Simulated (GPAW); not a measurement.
Computed results, one entry a study.

```cif
data_ges2
_symmetry_space_group_name_H-M 'P 1'
_symmetry_Int_Tables_number 1
_cell_length_a 3.4424
_cell_length_b 3.4424
_cell_length_c 20.7942
_cell_angle_alpha 90.000
_cell_angle_beta 90.000
_cell_angle_gamma 120.000
_cell_volume 213.40
loop_
_atom_site_label
_atom_site_type_symbol
_atom_site_fract_x
_atom_site_fract_y
_atom_site_fract_z
_atom_site_occupancy
S1 S 0.66667 0.33333 0.43281 1
Ge2 Ge 0.00000 0.00000 0.50000 1
S3 S 0.33333 0.66667 0.56719 1
_calc_subject 'Screening of a field by 1T-GeS2 monolayer'
_calc_method 'GPAW, PAW setups; slab in vacuum (and 2 further levels or steps)'
_calc_program 'GPAW 26.7.0'
_calc_settings_of_one_run 'mode pw, cutoff 400 eV, PBE, k mesh (9, 9), fermi-dirac smearing, smearing width 0.05 eV, nbands 200, dipole on, probe 6.8 Å, vac 9 Å'
_calc_cost '9 runs, 7.9 min in all on 1 thread of Arm Neoverse V1, shared host (the runs of this entry)'
_calc_notes 'The layer’s cell and atoms come from the relaxation; spin-orbit coupling and temperature are left out.'
_calc_work_function_both_faces_fermi_level_placed_in_the_gap_by_the_smearing '6.06 eV'
_calc_ionisation_energy_from_the_upper_face_highest_filled_level_on_the_mesh '6.47 eV'
_calc_electron_affinity_from_the_upper_face_lowest_empty_kohn_sham_level_on_the_mesh '5.66 eV'
_calc_dipole_along_the_normal '4.6e-4 e Å, near the numerical noise'
_calc_induced_dipole_per_field '0.268 e Å per V/Å'
_calc_out_of_plane_polarisability_per_area_alpha_eps_0_a '4.73 Å'
```

[Logs are printed without paths, hosts, clocks, repeated set-up lines and the standing remarks that a program may print on its own settings, such as how far it seeks lower states.]

[Hosts, paths, dates, database ids (printed as entryN), source tags and the programs' standing remarks are cut or masked in the printed files.]
